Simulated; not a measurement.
# Electroresistance of TaC/ZnO/NbC, part 2 of 6

Both polarities of the barrier in TaC/ZnO/NbC, relaxed and compared. The lower electrode is TaC rock salt(111), the upper one NbC rock salt(111); the barrier is ZnO wurtzite(0001) (whole bilayers). In the first transport cell, after relaxation, the nearest pair of electrode and barrier is Ta–O at 2.08 Å, along the normal, at the lower face and C–Zn at 2.02 Å, along the normal, at the upper one. All share a net of side 3.168 Å, which strains the lower electrode by +0.0 %, the upper one by -0.4 % and the barrier by -3.7 %, against typed lattice constants near PBE's. The first steps treat the bulk electrodes alone.

PBE DFT, plane waves, PAW files (the session's first sound run).

So far: The starting structure; Layer spacing of the electrode, electrode TaC rock salt(111).

### 3. The strained electrode, electrode NbC rock salt(111)

System of this step: NbC. The structure is trigonal, space group R-3m (No. 166). Conventional cell: a = 3.168 Å, b = 3.168 Å, c = 7.818 Å, α = 90.00°, β = 90.00°, γ = 120.00°. Nb has 6 C at 2.25 Å nearest. Nearest to C lie 6 Nb at 2.25 Å. Farther neighbours are not listed.

The electrode is held to the junction's net and relaxed along the normal; its spacing is used for the ideal lead layers.

The input, input.yaml:

```yaml
crystal:
  lattice:
    - [3.168, 0.0, 0.0]
    - [-1.584, 2.7435684792, 0.0]
    - [0.0, 0.0, 7.8182002243]
  atoms:
    - { symbol: Nb, position: [0.0, 0.0, 0.0] }
    - { symbol: C, position: [0.3333333333, 0.6666666667, 0.1666666667] }
    - { symbol: Nb, position: [0.6666666667, 0.3333333333, 0.3333333333] }
    - { symbol: C, position: [0.0, 0.0, 0.5] }
    - { symbol: Nb, position: [0.3333333333, 0.6666666667, 0.6666666667] }
    - { symbol: C, position: [0.6666666667, 0.3333333333, 0.8333333333] }
kpoints:
  mp_grid: { grid: [12, 12, 4] }
scf:
  occupations: { method: fermi_dirac, width: 0.1 }
  max_iter: 150
hamiltonian:
  xc: pbe
relax:
  f_tol: 0.01
  max_steps: 40
  cell: { fix: [a, b, angles] }
```

On the command line:

```
dft run input.yaml --threads 4 --pin off --max-ram 10240MiB --backend cpu --events-out ev --progress --plain --runs-dir out
```

Numbers of over 12 decimals in the logs are rounded to 6 here.

The log of the run:

```text
[...]
Crystal: 6 atoms, lattice volume = 67.953 Å³
Basis set: ecut = 420 eV, 1335 PW (Γ), exchange–correlation on 48×48×108 points (8 copies of the dense FFT grid, shifted against one another)
Bands: 32, of which v1, the nominal top of the filled ones, is band 26 counted from 1 (25 counted from 0)
Symmetry: 36 space group operations
[...]
k-points: 69 of 576
[...]
SCF iter   1: F=—  HF=-14412.983487 eV  |F-HF|=—  |Δ(HF+E_count)|=         —  Δρ=4.37e-3  dr2=1.64e-2  ethr=1.77e-3  ⟨swp⟩=5.0  Hψ=8897  notcnv=0
[...]
SCF iter   6: F=-14412.979215 eV  HF=-14412.979215 eV  |F-HF|=2.08e-9  |Δ(HF+E_count)|=   1.08e-8  Δρ=2.44e-6  dr2=4.55e-9  ethr=1.14e-10  ⟨swp⟩=1.4  Hψ=7001  notcnv=0
SCF 1 converged in 6 iterations: F = -14412.979215 eV  dr2 = 4.55e-9
[...]
relax step   1: F+E_penalty+E_count = -14412.97921529 eV  Δ(F+E_penalty+E_count) = +0.000e0 eV  max|allowed force component| = 3.957e-26 eV/Å  Δτ_max = 0.0000 Å  P = -1.172 GPa  Ω = 67.953 Å³  fix = [a, b, alpha, beta, gamma]  reactions: a -0.255, b -0.255 GPa  (6 SCF iters, dr2 threshold 1.00e-7 eV, accepted)
Crystal: 6 atoms, lattice volume = 67.173 Å³
Basis set: ecut = 420 eV, 1297 PW (Γ), exchange–correlation on 48×48×108 points (8 copies of the dense FFT grid, shifted against one another)
[...]
SCF iter   5: F=-14412.980123 eV  HF=-14412.980123 eV  |F-HF|=3.41e-9  |Δ(HF+E_count)|=   1.62e-7  Δρ=5.07e-6  dr2=1.19e-8  ethr=1.18e-9  ⟨swp⟩=4.0  Hψ=6583  notcnv=0
SCF 2 converged in 5 iterations: F = -14412.980123 eV  dr2 = 1.19e-8
relax step   2: F+E_penalty+E_count = -14412.98012288 eV  Δ(F+E_penalty+E_count) = -9.076e-4 eV  max|allowed force component| = 8.986e-26 eV/Å  Δτ_max = 0.0000 Å  P = +2.328 GPa  Ω = 67.173 Å³  energy of the carried Pulay correction = +1.126e-3 eV  fix = [a, b, alpha, beta, gamma]  (5 SCF iters, dr2 threshold 6.00e-7 eV, rejected (line search))
Crystal: 6 atoms, lattice volume = 67.572 Å³
Basis set: ecut = 420 eV, 1333 PW (Γ), exchange–correlation on 48×48×108 points (8 copies of the dense FFT grid, shifted against one another)
[...]
SCF iter   7: F=-14412.983400 eV  HF=-14412.983400 eV  |F-HF|=1.82e-12  |Δ(HF+E_count)|=  2.00e-11  Δρ=1.27e-7  dr2=6.74e-12  ethr=1.00e-12  ⟨swp⟩=4.0  Hψ=7013  notcnv=0
SCF 3 converged in 7 iterations: F = -14412.983400 eV  dr2 = 6.74e-12
relax step   3: F+E_penalty+E_count = -14412.98340033 eV  Δ(F+E_penalty+E_count) = -4.185e-3 eV  max|allowed force component| = 3.784e-26 eV/Å  Δτ_max = 0.0000 Å  P = +0.510 GPa  Ω = 67.572 Å³  energy of the carried Pulay correction = +5.484e-4 eV  fix = [a, b, alpha, beta, gamma]  reactions: a +0.785, b +0.785 GPa  (7 SCF iters, accepted)
[...]
relax step   4: F+E_penalty+E_count = -14412.98285983 eV  Δ(F+E_penalty+E_count) = +5.405e-4 eV  max|allowed force component| = 1.890e-26 eV/Å  Δτ_max = 0.0000 Å  P = +0.502 GPa  Ω = 67.572 Å³  fix = [a, b, alpha, beta, gamma]  reactions: a +0.781, b +0.781 GPa  stress off target by 5.57e-2 GPa on what of the cell is left free  SCF on the basis re-selected at this cell (its energy is not comparable with the rows above)  (4 SCF iters)
[...]
relax step   5: F+E_penalty+E_count = -14412.98287152 eV  Δ(F+E_penalty+E_count) = -1.169e-5 eV  max|allowed force component| = 2.213e-26 eV/Å  Δτ_max = 0.0000 Å  P = +0.534 GPa  Ω = 67.565 Å³  energy of the carried Pulay correction = +1.046e-5 eV  fix = [a, b, alpha, beta, gamma]  reactions: a +0.801, b +0.801 GPa  (3 SCF iters, dr2 threshold 7.75e-9 eV, accepted)
[...]
SCF iter   3: F=-14412.982863 eV  HF=-14412.982863 eV  |F-HF|=1.09e-11  |Δ(HF+E_count)|=  6.18e-11  Δρ=3.60e-7  dr2=4.55e-11  ethr=1.00e-12  ⟨swp⟩=2.8  Hψ=8828  notcnv=0
SCF 6 converged in 3 iterations: F = -14412.982863 eV  dr2 = 4.55e-11
relax step   6: F+E_penalty+E_count = -14412.98286318 eV  Δ(F+E_penalty+E_count) = +8.338e-6 eV  max|allowed force component| = 2.655e-27 eV/Å  Δτ_max = 0.0000 Å  P = +0.534 GPa  Ω = 67.565 Å³  fix = [a, b, alpha, beta, gamma]  reactions: a +0.801, b +0.801 GPa  stress off target by 4.35e-4 GPa on what of the cell is left free  SCF on the basis re-selected at this cell (its energy is not comparable with the rows above)  (3 SCF iters)
[...]
SCF converged after 3 iterations
Free energy (F): -14412.982863 eV
[...]
Internal energy: -14412.909192 eV  (E = F + TS)
E sigma→0 (E₀):  -14412.946028 eV
Entropy (-TS):   -0.073671 eV (-12.278 meV/atom)
Fermi energy:    18.625004 eV
[...]
--- Stress (GPa, compression-positive) ---
        0.800806       0.000000      -0.000000
        0.000000       0.800806      -0.000000
       -0.000000      -0.000000       0.000435
  P = ⅓ Tr σ = 0.5340 GPa (5.340 kbar)
--- Relaxed structure (4 steps of the walk, 3 accepted, 2 SCFs on fresh bases) ---
[...]
cell:  # Å, volume = 67.5646 Å³
    - [3.168000, 0, 0]
    - [-1.584000, 2.743568, 0]
    - [0, 0, 7.773534]
  atoms:
    - { symbol: Nb, position: [0, 0, 0] }
    - { symbol: C, position: [0.333333, 0.666667, 0.166667] }
    - { symbol: Nb, position: [0.666667, 0.333333, 0.333333] }
    - { symbol: C, position: [0, 0, 0.5] }
    - { symbol: Nb, position: [0.333333, 0.666667, 0.666667] }
    - { symbol: C, position: [0.666667, 0.333333, 0.833333] }
```

It took 11 s on 4 threads of Arm Neoverse V1, shared host; peak memory 0.45 GiB; 41 s of CPU time.

Relaxation path:

```csv
step,energy less that of the first step (eV),largest force component (eV/Å),pressure (GPa),volume (Å³)
1,0.0000,0.0000,-1.17,67.95
2,-0.0009,0.0000,2.33,67.17
3,-0.0042,0.0000,0.51,67.57
4*,-0.0036,0.0000,0.50,67.57
5,-0.0037,0.0000,0.53,67.56
6*,-0.0036,0.0000,0.53,67.56
```

Relaxation steps marked * repeat the geometry before them on a plane-wave basis chosen anew for their cell, so energy and pressure can jump there. Relaxation step 2 was tried and not accepted.

The run keeps the 36 symmetry operations that it works with, so distortions that break them were not tested.

```csv
cell as run,before,after,change
a (Å),3.168,3.168,+0.0 %
b (Å),3.168,3.168,+0.0 %
c (Å),7.818,7.774,-0.6 %
volume (Å³/atom),11.33,11.26,-0.6 %
```

Final coordinates:

```xyz
6
Lattice="3.1680 0.0000 0.0000 -1.5840 2.7436 0.0000 0.0000 0.0000 7.7735" Properties=species:S:1:pos:R:3 pbc="T T T"
Nb    0.0000    0.0000    0.0000
C     0.0000    1.8290    1.2956
Nb    1.5840    0.9145    2.5912
C     0.0000    0.0000    3.8868
Nb    0.0000    1.8290    5.1824
C     1.5840    0.9145    6.4779
```

Numbers from this step:

```
free energy  : -14412.9829 eV
Fermi energy : 18.63 eV
pressure     : 0.5340 GPa
```

The cell shrank by 0.6 % in volume.

### 4. Relaxing the interfaces, box 37 Å, polarity O face on the lower electrode

System of this step: TaC/ZnO/NbC. The cell holds 16 atoms: 4 C, 2 Ta, 4 O, 4 Zn and 2 Nb. Its edges and angles: a = 3.168 Å, b = 3.168 Å, c = 37.038 Å, α = 90.0°, β = 90.0°, γ = 120.0°. Vacuum lies along c.

Tunnelling depends exponentially on distance, so the interfaces are relaxed first. A short slab in vacuum serves: only the barrier and the layers next to it are taken over, and later cells can add or drop layers in the barrier's middle. The dipole correction removes the field that unlike faces would set up across the vacuum.

The input, input.yaml:

```yaml
crystal:
  lattice:
    - [3.168, 0.0, 0.0]
    - [-1.584, 2.7435684792, 0.0]
    - [0.0, 0.0, 37.0376259989]
  atoms:
    - { symbol: C, position: [0.0, 0.0, 0.2159965652] }
    - { symbol: Ta, position: [0.33333333, 0.66666667, 0.2509129072] }
    - { symbol: C, position: [0.66666667, 0.33333333, 0.2858292492] }
    - { symbol: Ta, position: [0.0, 0.0, 0.3207455912] }
    - { symbol: O, position: [0.0, 0.0, 0.3858145565] }
    - { symbol: Zn, position: [0.33333333, 0.66666667, 0.4034320176] }
    - { symbol: O, position: [0.33333333, 0.66666667, 0.4592206445] }
    - { symbol: Zn, position: [0.0, 0.0, 0.4768381056] }
    - { symbol: O, position: [0.0, 0.0, 0.5326267325] }
    - { symbol: Zn, position: [0.33333333, 0.66666667, 0.5502441937] }
    - { symbol: O, position: [0.33333333, 0.66666667, 0.6060328205] }
    - { symbol: Zn, position: [0.0, 0.0, 0.6236502817] }
    - { symbol: C, position: [0.0, 0.0, 0.6784594101] }
    - { symbol: Nb, position: [0.33333333, 0.66666667, 0.7136407517] }
    - { symbol: C, position: [0.66666667, 0.33333333, 0.7488220932] }
    - { symbol: Nb, position: [0.0, 0.0, 0.7840034348] }
kpoints:
  mp_grid: { grid: [8, 8, 1] }
scf:
  occupations: { method: fermi_dirac, width: 0.1 }
  max_iter: 150
hamiltonian:
  xc: pbe
efield:
  axis: 3
  dipole_correction: true
relax:
  f_tol: 0.04
  max_steps: 90
output:
  forces: true
```

The log of the run:

```text
[...]
Crystal: 16 atoms, lattice volume = 321.917 Å³
Basis set: ecut = 420 eV, 6255 PW (Γ), exchange–correlation on 48×48×500 points (8 copies of the dense FFT grid, shifted against one another)
Bands: 86, of which v1, the nominal top of the filled ones, is band 70 counted from 1 (69 counted from 0)
Symmetry: 6 space group operations
[...]
k-points: 10 of 64 (time reversal used)
[...]
SCF iter   1: F=—  HF=-45516.213219 eV  |F-HF|=—  |Δ(HF+E_count)|=         —  Δρ=1.54e-2  dr2=7.95e1  ethr=1.77e-3  p=0.046 e·Å  D=2.58e-2 V/Å  ΔV_dip=-0.96 eV  dr2_dipole=9.42e1  V_vac-E_F(+/−)=5.28/6.23 eV  ⟨swp⟩=8.0  Hψ=4017  notcnv=0  defer=10
efield: sawtooth ramp at fractional position 0.9500 (placed from the atoms, in the widest stretch of the axis that holds none; the zero of the levels goes with the place), width 0.1000; the density the first Hamiltonian is built on has a dipole p = 0.046 e·Å; the dipole correction subtracts the counter field D = 2.58e-2 V/Å, which shifts the + side's vacuum level by -0.96 eV against the − side's; the planar-averaged density in the ramp window peaks in size at 1.2e-4 e/Å³
[...]
SCF iter   2: F=—  HF=-45515.870287 eV  |F-HF|=—  |Δ(HF+E_count)|=   3.43e-1  Δρ=4.92e-3  dr2=1.04e0  ethr=1.77e-3  p=0.088 e·Å  D=4.93e-2 V/Å  ΔV_dip=-1.83 eV  dr2_dipole=5.12e-1  V_vac-E_F(+/−)=4.61/6.44 eV  ⟨swp⟩=2.0  Hψ=1112  notcnv=0  defer=18
[...]
SCF iter   8: F=-45515.855966 eV  HF=-45515.855969 eV  |F-HF|=3.07e-6  |Δ(HF+E_count)|=   1.91e-6  Δρ=3.60e-5  dr2=9.42e-6  ethr=2.86e-8  p=0.101 e·Å  D=5.66e-2 V/Å  ΔV_dip=-2.10 eV  dr2_dipole=1.50e-7  V_vac-E_F(+/−)=4.49/6.59 eV  ⟨swp⟩=5.0  Hψ=3250  notcnv=0
WARN: efield: at this solve's end the planar-averaged density reaches 1.97e-5 e/Å³ inside the ramp window [0.9230, 0.0770] (bound 1e-5 e/Å³); by the running means of the window's planes the mean density over a ramp is at most 1.53e-5 e/Å³, which is held to the bound (the quickstart, § The vacuum guard, A window that rings); the window's nearer edge stands 5.15 Å from this solve's nearest atom along the axis. Its work [...]
SCF 1 converged in 8 iterations: F = -45515.855966 eV  dr2 = 9.42e-6
[...]
relax step   1: F+E_penalty+E_count = -45515.85596575 eV  Δ(F+E_penalty+E_count) = +0.000e0 eV  max|allowed force component| = 3.485e0 eV/Å  Δτ_max = 0.0000 Å  (8 SCF iters, dr2 threshold 4.00e-5 eV, accepted)
[...]
SCF iter   1: F=—  HF=-45517.338751 eV  |F-HF|=—  |Δ(HF+E_count)|=         —  Δρ=1.65e-2  dr2=3.75e0  ethr=2.65e-3  p=0.101 e·Å  D=5.66e-2 V/Å  ΔV_dip=-2.10 eV  dr2_dipole=6.66e-1  V_vac-E_F(+/−)=4.48/6.57 eV  ⟨swp⟩=1.0  Hψ=3094  notcnv=0  defer=13
efield: sawtooth ramp at fractional position 0.9500 (handed on by an earlier solve), width 0.1000; the density the first Hamiltonian is built on has a dipole p = 0.101 e·Å; the dipole correction subtracts the counter field D = 5.66e-2 V/Å, which shifts the + side's vacuum level by -2.10 eV against the − side's; the planar-averaged density in the ramp window peaks in size at 1.0e-5 e/Å³
[...]
SCF iter   2: F=—  HF=-45517.186977 eV  |F-HF|=—  |Δ(HF+E_count)|=   1.52e-1  Δρ=1.14e-2  dr2=1.71e0  ethr=2.65e-3  p=0.111 e·Å  D=6.22e-2 V/Å  ΔV_dip=-2.30 eV  dr2_dipole=8.20e-1  V_vac-E_F(+/−)=4.43/6.73 eV  ⟨swp⟩=3.1  Hψ=1527  notcnv=0  defer=13
[...]
SCF iter   8: F=-45517.055721 eV  HF=-45517.055761 eV  |F-HF|=3.97e-5  |Δ(HF+E_count)|=   2.75e-5  Δρ=4.80e-5  dr2=3.72e-5  ethr=7.14e-8  p=0.111 e·Å  D=6.25e-2 V/Å  ΔV_dip=-2.31 eV  dr2_dipole=1.06e-5  V_vac-E_F(+/−)=4.46/6.77 eV  ⟨swp⟩=3.6  Hψ=3492  notcnv=0
[...]
SCF 2 converged in 8 iterations: F = -45517.055721 eV  dr2 = 3.72e-5
[...]
relax step   2: F+E_penalty+E_count = -45517.05572132 eV  Δ(F+E_penalty+E_count) = -1.200e0 eV  max|allowed force component| = 1.801e0 eV/Å  Δτ_max = 0.1944 Å  (8 SCF iters, dr2 threshold 1.00e-4 eV, accepted)
SCF iter   1: F=—  HF=-45517.995845 eV  |F-HF|=—  |Δ(HF+E_count)|=         —  Δρ=1.66e-2  dr2=5.50e0  ethr=3.10e-3  p=0.111 e·Å  D=6.25e-2 V/Å  ΔV_dip=-2.31 eV  dr2_dipole=4.33e0  V_vac-E_F(+/−)=4.39/6.70 eV  ⟨swp⟩=5.2  Hψ=2512  notcnv=0  defer=24
[...]
SCF iter   8: F=-45517.686916 eV  HF=-45517.686925 eV  |F-HF|=8.80e-6  |Δ(HF+E_count)|=   7.36e-6  Δρ=5.51e-5  dr2=8.19e-6  ethr=7.14e-8  p=0.107 e·Å  D=6.03e-2 V/Å  ΔV_dip=-2.23 eV  dr2_dipole=7.41e-8  V_vac-E_F(+/−)=4.52/6.75 eV  ⟨swp⟩=3.2  Hψ=3421  notcnv=0
SCF 3 converged in 8 iterations: F = -45517.686916 eV  dr2 = 8.19e-6
relax step   3: F+E_penalty+E_count = -45517.68691615 eV  Δ(F+E_penalty+E_count) = -6.312e-1 eV  max|allowed force component| = 7.506e-1 eV/Å  Δτ_max = 0.1947 Å  (8 SCF iters, dr2 threshold 1.00e-4 eV, accepted)
[...]
relax step   4: F+E_penalty+E_count = -45517.79886776 eV  Δ(F+E_penalty+E_count) = -1.120e-1 eV  max|allowed force component| = 1.696e-1 eV/Å  Δτ_max = 0.1060 Å  (6 SCF iters, dr2 threshold 9.79e-5 eV, accepted)
[...]
relax step   5: F+E_penalty+E_count = -45517.80367147 eV  Δ(F+E_penalty+E_count) = -4.804e-3 eV  max|allowed force component| = 1.632e-1 eV/Å  Δτ_max = 0.0544 Å  (8 SCF iters, dr2 threshold 1.80e-6 eV, accepted)
[...]
relax step   6: F+E_penalty+E_count = -45517.80668370 eV  Δ(F+E_penalty+E_count) = -3.012e-3 eV  max|allowed force component| = 1.647e-2 eV/Å  Δτ_max = 0.0105 Å  (7 SCF iters, dr2 threshold 1.67e-6 eV, accepted)
[...]
SCF iter   3: F=-45517.806684 eV  HF=-45517.806684 eV  |F-HF|=1.17e-8  |Δ(HF+E_count)|=   8.80e-8  Δρ=4.62e-6  dr2=4.17e-8  ethr=7.14e-11  p=0.110 e·Å  D=6.19e-2 V/Å  ΔV_dip=-2.29 eV  dr2_dipole=2.30e-11  V_vac-E_F(+/−)=4.47/6.77 eV  ⟨swp⟩=4.0  Hψ=3776  notcnv=0
SCF 7 converged in 3 iterations: F = -45517.806684 eV  dr2 = 4.17e-8
relax step   7: F+E_penalty+E_count = -45517.80668388 eV  Δ(F+E_penalty+E_count) = -1.847e-7 eV  max|allowed force component| = 1.648e-2 eV/Å  Δτ_max = 0.0000 Å  (3 SCF iters, accepted)
SCF converged after 3 iterations
Free energy (F): -45517.806684 eV
[...]
Internal energy: -45517.612125 eV  (E = F + TS)
E sigma→0 (E₀):  -45517.709405 eV
Entropy (-TS):   -0.194559 eV (-12.160 meV/atom)
Fermi energy:    5.462802 eV
Dipole field:    D = 0.061864 V/Å  (p = 0.110058 e·Å, saw-weighted, corrected)
Work function:   Φ+ = 4.4740 eV   Φ− = 6.7654 eV
Levels:          The Fermi level and band energies are counted from a zero that moves with the ramp; work functions are not
[...]
--- Forces (eV/Å), atoms counted from 1 ---
  atom   1  C      0.00000000     0.00000000    -0.00556353
  atom   2  Ta     0.00000000     0.00000000     0.00334151
  atom   3  C      0.00000000    -0.00000000    -0.00045975
  atom   4  Ta     0.00000000     0.00000000     0.00100455
  atom   5  O      0.00000000     0.00000000     0.00903936
  atom   6  Zn    -0.00000000     0.00000000    -0.01281051
  atom   7  O     -0.00000000    -0.00000000     0.00105898
  atom   8  Zn    -0.00000000    -0.00000000    -0.00411433
  atom   9  O      0.00000000     0.00000000     0.00106288
  atom  10  Zn     0.00000000     0.00000000    -0.00238238
  atom  11  O      0.00000000     0.00000000     0.01170573
  atom  12  Zn     0.00000000    -0.00000000     0.00757848
  atom  13  C      0.00000000     0.00000000    -0.01648246
  atom  14  Nb     0.00000000     0.00000000     0.00522371
  atom  15  C      0.00000000    -0.00000000     0.00397147
  atom  16  Nb     0.00000000     0.00000000    -0.00220704
  max |Σ_I F_I| component: 3.33e-5 eV/Å
--- Relaxed structure (7 steps of the walk, 7 accepted, 0 SCFs on fresh bases) ---
  F+E_penalty+E_count = -45517.80668388 eV   max|allowed force component| = 1.648e-2 eV/Å
  atoms:
    - { symbol: C, position: [4.578339453187753e-17, -6.013708053499525e-17, 0.228025] }
    - { symbol: Ta, position: [0.333333, 0.666667, 0.253662] }
    - { symbol: C, position: [0.666667, 0.333333, 0.295756] }
    - { symbol: Ta, position: [3.312821028211862e-17, -6.013708053499525e-17, 0.324330] }
    - { symbol: O, position: [1.96797599202135e-17, -6.013708053499525e-17, 0.380426] }
    - { symbol: Zn, position: [0.333333, 0.666667, 0.402537] }
    - { symbol: O, position: [0.333333, 0.666667, 0.454663] }
    - { symbol: Zn, position: [2.745137740312822e-17, -6.013708053499525e-17, 0.476635] }
    - { symbol: O, position: [2.225182645670045e-17, -6.013708053499525e-17, 0.528955] }
    - { symbol: Zn, position: [0.333333, 0.666667, 0.550625] }
    - { symbol: O, position: [0.333333, 0.666667, 0.602998] }
    - { symbol: Zn, position: [3.0450887072198575e-17, -6.013708053499545e-17, 0.625449] }
    - { symbol: C, position: [2.9890058974599225e-17, -6.013708053499644e-17, 0.679884] }
    - { symbol: Nb, position: [0.333333, 0.666667, 0.707220] }
    - { symbol: C, position: [0.666667, 0.333333, 0.748432] }
    - { symbol: Nb, position: [1.6768354789250903e-17, -6.013708053499624e-17, 0.776673] }
```

Wall time 47 s (4 threads); peak memory 1 GiB.

Relaxation path:

```csv
step,energy less that of the first step (eV),largest force component (eV/Å)
1,0.0000,3.4851
2,-1.1998,1.8013
3,-1.8309,0.7506
4,-1.9429,0.1696
5,-1.9477,0.1632
6,-1.9507,0.0165
7,-1.9507,0.0165
```

The run keeps the 6 symmetry operations that it works with, so distortions that break them were not tested.

The atoms that moved most (Å):

```csv
atom,dx,dy,dz,length
C1,0.000,0.000,0.446,0.446
C3,0.000,0.000,0.368,0.368
Nb16,0.000,0.000,-0.272,0.272
Nb14,0.000,0.000,-0.238,0.238
O5,0.000,0.000,-0.200,0.200
O7,0.000,0.000,-0.169,0.169
O9,0.000,0.000,-0.136,0.136
Ta4,0.000,0.000,0.133,0.133
```

This step gave:

```yaml
free_energy: -45517.8067 eV
fermi_energy: 5.463 eV
```

The largest force component on a free atom ends at 0.016 eV/Å. At one or more of this run's solves the program warned of density in the dipole ramp over its bound, where dipole, forces and levels can be off.

(Part 2 of 6 ends here.)

[Logs are printed without paths, hosts, clocks, repeated set-up lines and the standing remarks that a program may print on its own settings, such as how far it seeks lower states.]

[Hosts, paths, dates, database ids (printed as entryN), source tags and the programs' standing remarks are cut or masked in the printed files.]
